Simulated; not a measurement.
# The MXene Nb2C1: bands and core levels, part 2 of 5

Aim: core-level components, unfolded bands and work function of the MXene Nb2C1.

DFT, PBE, plane-wave PAW, default files, scalar-relativistic (the session's first sound run).

So far, work function, upper face (eV): step 2 (relaxation) 4.53.

## 3. Layer-resolved bands, DOS and potential

The main run: bands along the zone's path, each state's share in the top and middle regions, the DOS and the planar potential. The cell holds 4 small cells, so the bands are unfolded.

Contents of input.yaml:

```yaml
crystal:
  lattice:
    - [6.2368488777, 0.0, 0.0]
    - [-3.1184244388, 5.4012695676, 0.0]
    - [0.0, 0.0, 17.4]
  atoms:
    - { symbol: Nb, position: [0.3333333333, 0.6666666667, 0.5681783911] }
    - { symbol: Nb, position: [0.3333333333, 0.1666666667, 0.5681783911] }
    - { symbol: Nb, position: [0.8333333333, 0.6666666667, 0.5681783911] }
    - { symbol: Nb, position: [0.8333333333, 0.1666666667, 0.5681783911] }
    - { symbol: C, position: [0.1666666667, 0.3333333333, 0.5] }
    - { symbol: C, position: [0.1666666667, 0.8333333333, 0.5] }
    - { symbol: C, position: [0.6666666667, 0.3333333333, 0.5] }
    - { symbol: C, position: [0.6666666667, 0.8333333333, 0.5] }
    - { symbol: Nb, position: [0.0, 0.0, 0.4318216089] }
    - { symbol: Nb, position: [0.0, 0.5, 0.4318216089] }
    - { symbol: Nb, position: [0.5, 0.0, 0.4318216089] }
    - { symbol: Nb, position: [0.5, 0.5, 0.4318216089] }
kpoints:
  mp_grid: { grid: [6, 6, 1] }
scf:
  occupations: { method: fermi_dirac, width: 0.05 }
  n_extra_bands: 12
hamiltonian:
  xc: pbe
  pseudopotentials: { kind: paw }
output:
  forces: true
  write_potential: true
  volumetric_format: []
  dos:
    projected: true
    de: 0.05
    e_range: [-30, 12]
    method: { smearing: { sigma: 0.15, scheme: gaussian } }
  eigenstates:
    kpoints:
      - [-0.33333333, -0.33333333, 0.0]
      - [-0.375, -0.375, 0.0]
      - [-0.41666667, -0.41666667, 0.0]
      - [-0.45833333, -0.45833333, 0.0]
      - [0.5, 0.5, 0.0]
      - [0.45833333, 0.45833333, 0.0]
      # [... 29 more points ...]
      - [-0.25, 0.5, 0.0]
      - [-0.29166667, -0.41666667, 0.0]
    e_range: [-8.0, 4.0]
    unfold:
      supercell_matrix: [[2, 0, 0], [0, 2, 0], [0, 0, 1]]
      layers:
        axis: 3
        edges: [0.201936, 0.403086, 0.465517, 0.534483, 0.596913, 0.798063]
```

Run with:

```
> dft run input.yaml --threads 4 --pin off --max-ram 14336MiB --backend cpu --events-out ev --progress --plain --runs-dir out
```

Numbers of over 12 decimals in the logs are rounded to 6 here.

Log:

```text
[...]
Crystal: 12 atoms, lattice volume = 586.152 Å³
Basis set: ecut = 420 eV, 11471 PW (Γ), exchange–correlation on 90×90×240 points (8 copies of the dense FFT grid, shifted against one another)
Bands: 72, of which v1, the nominal top of the filled ones, is band 60 counted from 1 (59 counted from 0)
Symmetry: 48 space group operations
[...]
k-points: 7 of 36
[...]
SCF iter   1: F=—  HF=-37418.256283 eV  |F-HF|=—  |Δ(HF+E_count)|=         —  Δρ=4.59e-3  dr2=1.22e-1  ethr=1.77e-3  ⟨swp⟩=8.4  Hψ=2263  notcnv=0  defer=2
[...]
SCF iter   8: F=-37418.241318 eV  HF=-37418.241318 eV  |F-HF|=2.49e-9  |Δ(HF+E_count)|=   5.93e-7  Δρ=2.08e-6  dr2=6.13e-8  ethr=8.33e-11  ⟨swp⟩=17.3  Hψ=4627  notcnv=0
SCF 1 converged in 8 iterations: F = -37418.241318 eV  dr2 = 6.13e-8
[...]
NSCF: frozen V_eff on 37 k-points
[...]
SCF converged after 8 iterations
Free energy (F): -37418.241318 eV
[...]
Internal energy: -37418.149205 eV  (E = F + TS)
E sigma→0 (E₀):  -37418.195262 eV
Entropy (-TS):   -0.092113 eV (-7.676 meV/atom)
Fermi energy:    1.915961 eV
[...]
--- Forces (eV/Å), atoms counted from 1 ---
  atom   1  Nb    -0.00000000     0.00000000    -0.00479630
  atom   2  Nb    -0.00000000     0.00000000    -0.00479630
  atom   3  Nb    -0.00000000     0.00000000    -0.00479630
  atom   4  Nb    -0.00000000     0.00000000    -0.00479630
  atom   5  C      0.00000000    -0.00000000    -0.00000000
  atom   6  C      0.00000000    -0.00000000    -0.00000000
  atom   7  C      0.00000000    -0.00000000    -0.00000000
  atom   8  C      0.00000000    -0.00000000    -0.00000000
  atom   9  Nb     0.00000000    -0.00000000     0.00479630
  atom  10  Nb     0.00000000    -0.00000000     0.00479630
  atom  11  Nb     0.00000000    -0.00000000     0.00479630
  atom  12  Nb     0.00000000    -0.00000000     0.00479630
  max |Σ_I F_I| component: 8.67e-18 eV/Å
--- Band table (eV; the first three rows and the last of 7) ---
  k-point 0: bands = [... 56 lower, 2.1329, 2.1329, 2.1329, 2.1479, 2.1479, 2.1479, 3.2308, 3.2308, ... 8 higher]
  k-point 1: bands = [... 56 lower, 1.8164, 1.9143, 1.9285, 1.9285, 1.9851, 1.9851, 3.0263, 3.1674, ... 8 higher]
  k-point 2: bands = [... 56 lower, 1.3531, 1.5083, 1.6211, 1.6211, 2.0098, 2.1285, 2.7017, 2.7017, ... 8 higher]
  k-point 6: bands = [... 56 lower, 1.0645, 1.6585, 1.6585, 1.6585, 1.7741, 1.7741, 1.7741, 2.4000, ... 8 higher]
```

Elapsed: 27 s, on 4 threads of Arm Neoverse V1, shared host; peak memory 1.6 GiB; 1.8 min of CPU time.

Numbers from this step:

```yaml
zero_of_energy: Fermi level
share_of_occupied_states_in_no_projected_shell: 0.0122 of the occupied states in the window
dos_at_the_fermi_level: 11.14 states/eV/cell
work_function_upper_face: 4.532 eV
work_function_lower_face: 4.532 eV
```

A(k,E), total over k along the path and E. Zero: Fermi level.

Ten even steps from '0' (0.01 eV⁻¹) to '9' (4.91 eV⁻¹), each cell a mean:
```
000002202664235542450000023000
333320231000000015400000001333
110123136410001363000267741011
000124632499899610014520146300
343321144447985444453000001563
973222234675446644420000000038
025532224200000231000000000121
000133320000000003100000000200
000000000000000001310000003000
000000000000000000023100131000
000000000000000000001333300000
000000000000000000000000000000
333310013333333333344444323333
000146421145455210134444553100
233432422310000233310000001332
654333463000000012100000000256
000111002200000133332100123200
000000000131012300002333310000
000000000002331000000000000000
000000000000000000000000000000
000000000000000000000000000000
000000000000000000000000000000
```
Columns: k along the path (Å⁻¹) from 0 to 3.18; rows upwards: E (eV) from -7.7 to 1.19.

A(k,E), top over k along the path and E. Zero: Fermi level.

Values in eV⁻¹, 12 rows by 16 columns, each cell a mean:
```
0.15 0.22 0.16 0.30 0.16 0.26 0.11 0.18 0.28 0.36 0.23 0.04 0.05 0.11 0.25 0.16
0.16 0.12 0.30 0.34 0.45 0.36 0.16 0.24 0.44 0.19 0.08 0.47 0.60 0.54 0.19 0.15
0.32 0.24 0.21 0.27 0.43 0.70 1.00 0.91 0.51 0.41 0.51 0.16 0.03 0.05 0.31 0.36
0.21 0.27 0.23 0.23 0.25 0.21 0.18 0.18 0.25 0.21 0.05 0.01 0.01 0.01 0.05 0.16
0.01 0.02 0.06 0.06 0.02 0.01 0.01 0.01 0.02 0.08 0.05 0.01 0.01 0.02 0.09 0.01
0.01 0.01 0.01 0.01 0.01 0.01 0.01 0.01 0.01 0.01 0.05 0.09 0.09 0.08 0.01 0.01
0.03 0.03 0.01 0.01 0.02 0.02 0.02 0.02 0.02 0.03 0.04 0.05 0.04 0.03 0.03 0.03
0.02 0.05 0.10 0.09 0.05 0.06 0.04 0.05 0.05 0.03 0.05 0.06 0.07 0.08 0.06 0.02
0.09 0.07 0.05 0.07 0.08 0.01 0.00 0.01 0.03 0.07 0.02 0.01 0.01 0.01 0.05 0.09
0.00 0.00 0.00 0.00 0.02 0.07 0.05 0.06 0.05 0.02 0.04 0.05 0.05 0.04 0.01 0.00
0.00 0.00 0.00 0.00 0.00 0.01 0.03 0.02 0.00 0.00 0.00 0.00 0.00 0.00 0.00 0.00
0.00 0.00 0.00 0.00 0.00 0.00 0.00 0.00 0.00 0.00 0.00 0.00 0.00 0.00 0.00 0.00
```
Columns: k along the path (Å⁻¹) from 0 to 3.18; rows upwards: E (eV) from -7.7 to 1.19.

A(k,E), middle over k along the path and E. Zero: Fermi level.

Values in eV⁻¹, 12 rows by 16 columns, each cell a mean:
```
0.08 0.12 0.09 0.16 0.14 0.34 0.19 0.28 0.28 0.34 0.22 0.02 0.02 0.10 0.17 0.09
0.08 0.06 0.18 0.28 0.40 0.34 0.21 0.25 0.39 0.15 0.04 0.14 0.18 0.18 0.09 0.08
0.26 0.13 0.15 0.17 0.22 0.42 0.61 0.56 0.29 0.20 0.18 0.05 0.01 0.02 0.17 0.29
0.20 0.36 0.26 0.24 0.34 0.20 0.12 0.13 0.28 0.14 0.03 0.01 0.01 0.01 0.07 0.17
0.02 0.03 0.15 0.16 0.04 0.02 0.02 0.02 0.03 0.21 0.13 0.02 0.02 0.06 0.19 0.02
0.02 0.02 0.02 0.02 0.02 0.02 0.02 0.02 0.02 0.03 0.18 0.29 0.30 0.26 0.03 0.02
0.38 0.33 0.12 0.11 0.29 0.31 0.31 0.29 0.45 0.62 0.66 0.64 0.54 0.25 0.33 0.38
0.23 0.58 1.02 0.92 0.68 1.02 1.03 1.06 0.77 0.45 0.64 0.69 0.78 1.02 0.77 0.26
1.44 1.09 0.79 0.82 0.74 0.08 0.04 0.05 0.28 0.67 0.22 0.08 0.07 0.15 0.78 1.42
0.05 0.06 0.06 0.05 0.11 0.31 0.22 0.26 0.27 0.13 0.45 0.61 0.64 0.61 0.18 0.06
0.01 0.01 0.01 0.01 0.01 0.03 0.11 0.07 0.02 0.01 0.02 0.03 0.03 0.02 0.02 0.01
0.01 0.01 0.01 0.01 0.01 0.01 0.01 0.01 0.01 0.01 0.01 0.01 0.01 0.01 0.01 0.01
```
Columns: k along the path (Å⁻¹) from 0 to 3.18; rows upwards: E (eV) from -7.7 to 1.19.

Peaks of A(k,E) at the labelled points: for each region the eleven nearest the zero at most, each over 6 % of that point's highest, less those above the energy where the solved bands run out; weight and spread sum the levels within three half widths or 0.3 eV, so near peaks share levels. Peaks of the spectral function, the first 40 of 44 rows:

```
point  weight on  E (eV)  A (1/eV)  weight near the peak  rms spread of levels (eV)
    K      total   -4.98      7.96                     2                          0
    K      total   -3.78     3.982                     1                          0
    K      total      -1     5.604                     3                      0.078
    K      total   -0.86     8.707                     3                      0.078
    K      total    0.48     4.033                     1                          0
    K        top   -4.98     0.327                 0.082                          0
    K        top   -3.78       0.1                 0.025                          0
    K        top      -1     0.863                 0.418                      0.082
    K        top   -0.86     1.124                 0.418                      0.082
    K        top    0.48     0.936                 0.234                          0
    K     middle   -4.98       5.2                 1.309                          0
    K     middle   -3.78     1.299                 0.324                          0
    K     middle      -1     0.696                 0.359                       0.08
    K     middle   -0.86     1.022                 0.359                       0.08
    K     middle    0.48     0.437                 0.107                          0
    Γ      total   -6.24     3.977                     1                          0
    Γ      total   -4.08     7.917                     2                          0
    Γ      total   -1.02     4.288                     1                          0
    Γ      total   -0.52     8.682                     4                      0.113
    Γ      total    -0.3     8.936                     4                      0.113
    Γ        top   -6.24     0.235                 0.059                          0
    Γ        top   -4.08     0.168                 0.042                          0
    Γ        top   -1.02     0.985                 0.228                          0
    Γ        top   -0.52       2.8                 0.822                      0.079
    Γ     middle   -6.24     1.014                 0.254                          0
    Γ     middle   -4.08     4.252                 1.076                          0
    Γ     middle   -1.02     0.602                  0.14                          0
    Γ     middle    -0.5       1.1                 0.576                      0.108
    Γ     middle    -0.3     1.468                 0.576                      0.108
    M      total   -5.84     3.995                     1                          0
    M      total   -4.14     4.763                     2                      0.085
    M      total   -3.98     4.766                     2                      0.085
    M      total   -3.06     4.002                     1                          0
    M      total    0.22     7.886                     2                      0.007
    M        top   -5.84     0.154                 0.038                          0
    M        top   -4.14     0.197                 0.081                      0.084
    M        top   -3.98     0.192                 0.081                      0.084
    M        top   -3.06     0.301                 0.075                          0
    M        top    0.22     2.072                 0.526                      0.007
    M     middle   -5.84     2.164                 0.542                          0
```

The DOS has structure finer than the step of the table below, so its rows give means over 0.5 eV, whole bins alone (the curve runs from -13.6 to 1.38 eV). Peaks (eV: height): total -11.03: 17.4, -4.03: 24.9, -0.42: 17.4, 1.27: 12.8; Nb 4d -4.03: 11.5, -0.42: 13.3, 0.57: 8.51, 1.27: 11.2; C 2p -5.33: 5.24, -4.03: 12.7; Nb 5s -11.22: 1.63, -5.33: 1.38, -0.72: 3.13; C 2s -11.03: 9.93.

* holds the states left over by the projection beside any projected weight of its own. Table of DOS by E, zero at the Fermi level; means over each step; values in states/eV/cell:

```
E (eV)   total    Nb 4d    C 2p    Nb 5s     C 2s   Nb 5p*
 -12.5       0        0       0        0        0        0
 -12.0   0.259  0.00845  4.4e-4    0.106    0.134   0.0104
 -11.5    4.42    0.629  0.0178     1.22     2.35    0.209
 -11.0    11.1     3.42  0.0223    0.875     6.31    0.510
 -10.5   0.183   0.0653  1.5e-4  0.00457    0.105  0.00826
 -10.0       0        0       0        0        0        0
  -9.5       0        0       0        0        0        0
  -9.0       0        0       0        0        0        0
  -8.5       0        0       0        0        0        0
  -8.0       0        0       0        0        0        0
  -7.5       0        0       0        0        0        0
  -7.0       0        0       0        0        0        0
  -6.5  0.0881   0.0351  0.0327   0.0199        0   4.6e-4
  -6.0    2.52     1.01    1.05    0.399   4.9e-4   0.0520
  -5.5    9.72     3.86    4.35     1.23   0.0100    0.260
  -5.0    6.66     2.69    3.11    0.645   0.0155    0.196
  -4.5    10.7     4.78    5.15    0.462   0.0154    0.279
  -4.0    17.6     8.05    9.02    0.143  0.00197    0.417
  -3.5   0.729    0.331   0.377  0.00151   9.5e-5   0.0193
  -3.0    2.04     1.97  0.0281  0.00763  0.00751   0.0281
  -2.5    3.78     3.61  0.0869   0.0238   0.0104   0.0464
  -2.0    4.74     4.50   0.123   0.0500  0.00838   0.0616
  -1.5    4.40     4.10  0.0982    0.111   0.0140   0.0727
  -1.0    11.1     8.31   0.137     2.01    0.288    0.390
  -0.5    15.8     12.0   0.346     2.76    0.221    0.508
   0.0    11.2     8.57   0.445     1.17    0.367    0.624
   0.5    8.81     7.37   0.456    0.663   0.0717    0.247
   1.0    9.12     7.85   0.389    0.667   0.0460    0.174
```

This run's widths, added to any smearing of the DOS itself: Gaussian 0.3 eV, Lorentzian 0.05 eV plus 0.03 an eV of depth. The intensity by binding energy, zero at the Fermi level; values in % of the maximum within 13 eV:

```
binding energy (eV)  21.2 eV  100 eV  1486.7 eV  8047.8 eV
                 -1    0.649   0.236      0.716      0.633
                  0     33.8    8.80       40.2       34.4
                  1     56.5    13.5       70.8       73.1
                  2     30.6    2.97       34.1       16.2
                  3     15.4    2.69       16.2       7.53
                  4     93.1    65.0       55.7       27.8
                  5     38.0    28.1       24.4       24.3
                  6     15.2    11.2       10.6       13.4
                  7     1.22    1.18      0.950       1.04
                  8    0.581   0.963      0.598      0.680
                  9    0.502    1.58      0.772      0.964
                 10     1.12    5.39       2.33       2.98
                 11     17.6    93.7       39.4       49.5
                 12        -    13.1       5.09       9.85
                 13        -    2.03      0.850       1.33
```

Maxima picked by a test of local sharpness, so broad peaks and shoulders can be missing; peaks within 0.45 eV of a curve's cut are left out. Valence peaks, by row:

```
photon energy (eV)  binding energy (eV)  height (% of the maximum within 13 eV)  main shell  its share (%)
              21.2                 5.35                                   46.69       Nb 4d          50.13
              21.2                  4.1                                     100       Nb 4d          51.01
              21.2                 2.15                                   34.16       Nb 4d          96.58
              21.2                 1.55                                   30.26       Nb 4d          96.95
              21.2                 0.45                                   81.51       Nb 4d          96.55
               100                 11.1                                     100        C 2s          97.73
               100                 5.35                                   34.92        C 2p          91.05
               100                  4.1                                   69.78        C 2p          96.25
               100                  0.9                                   14.64        C 2s          44.99
               100                 0.35                                   16.45        C 2s          36.69
              1487                 11.1                                   41.72        C 2s          52.36
              1487                 5.35                                   30.65       Nb 4d          87.28
              1487                  4.1                                   60.07       Nb 4d          97.05
              1487                 2.15                                    38.1       Nb 4d          98.97
              1487                 1.55                                   34.19       Nb 4d          98.05
              1487                 0.45                                     100       Nb 4d          89.94
              8048                11.15                                   55.35        C 2s          49.56
              8048                  5.4                                   35.47       Nb 5s          66.05
              8048                 4.15                                   31.07       Nb 4d          77.59
              8048                 2.15                                   17.78       Nb 4d          89.31
              8048                 0.55                                     100       Nb 5s          60.56
```

From the Fermi level. Planar mean, electrostatic potential against z:

```
z (Å)  planar mean, electrostatic potential (eV)
    0                                       4.53
    1                                       4.53
    2                                       4.53
    3                                       4.53
    4                                       4.51
    5                                       4.30
    6                                       2.53
    7                                      -11.8
    8                                      -13.9
    9                                      -10.1
   10                                      -19.6
   11                                    -0.0426
   12                                       3.98
   13                                       4.47
   14                                       4.53
   15                                       4.53
   16                                       4.53
   17                                       4.53
```

(Continued in part 3 of 5.)

[Logs are printed without paths, hosts, clocks, repeated set-up lines and the standing remarks that a program may print on its own settings, such as how far it seeks lower states.]

[Hosts, paths, dates, database ids (printed as entryN), source tags and the programs' standing remarks are cut or masked in the printed files.]

[Maps of the electrostatic potential energy from the program leave out the sawtooth potential of an applied field or a dipole correction, so their vacuum need not be flat; work functions include it.]
